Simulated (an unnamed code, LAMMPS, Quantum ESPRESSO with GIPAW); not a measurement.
# From local structure to NMR parameters in Hf2Si11O26

The model is an amorphous hafnium silicate of 39 atoms, Hf2Si11O26, relaxed by DFT.

```tsv
atom	surroundings	further	mean bond (Å)	bridge angle (°)
Hf1	Hf[5]	next 1 Hf, 5 Si (an anion bridges three) (a shared edge)	2.050	137
Hf2	Hf[6]	next 1 Hf, 6 Si (an anion bridges three) (a shared edge)	2.135	142
```

**Question.** What NMR parameters does DFT with PBE give for these sites (GIPAW shieldings, PAW field gradients)?

σ_iso holds no macroscopic shape term. C_Q is for 177Hf.

```tsv
atom	σ_iso (ppm)	span (ppm)	C_Q (MHz)	η_Q
Hf1	4691	1033	3202.3	0.18
Hf2	4859	825	3697.7	0.41
```

A cell this small, quenched at 20 K/ps, samples local units but gives no reliable shares of them. The swapped cations sit on sites inherited from the quenched model, so the network has not adjusted to them beyond a local relaxation. Spin-orbit coupling is missing, which matters for the heavy atoms and their light neighbours. The response used a single k-point, (¼, ¼, ¼). In tests on three oxide cells of about 25 atoms that left errors of 1 to 3.5 ppm on Si and Al, under 1 ppm on B, Li and H and 5 to 12 ppm on O (r.m.s., against a shifted 2×2×2 mesh); other nuclei were not tested. Spans missed by up to 10 ppm on Si and Al and by tens of ppm on O, so none are given for anions.

Simulated data, not a measurement (program: the unnamed code and Quantum ESPRESSO with GIPAW).

Wall times in the study that this comes from, which may hold more runs than are used here (PBE, Hf2Si11O26, 39 atoms), on shared hosts:

| program | run | k-mesh | cutoff | hardware | wall time |
| --- | --- | --- | --- | --- | --- |
| unnamed code | SCF and fields at the nuclei | 2×2×2 | 420 eV | 4 threads of Arm Neoverse V1 | 35 s |

Each time is that of one step. Some steps read the files of earlier runs, which need not all be listed here.

[Logs are printed without paths, hosts, clocks, repeated set-up lines and the standing remarks that a program may print on its own settings, such as how far it seeks lower states.]

[Hosts, paths, dates, database ids (printed as entryN), source tags and the programs' standing remarks are cut or masked in the printed files.]

[Where a shifted k mesh is named, it is that of the shielding runs; field gradients and relaxations by the unnamed code can have run on the unshifted mesh.]

[This study's Quantum ESPRESSO runs used a patched development version (8.0dev).]
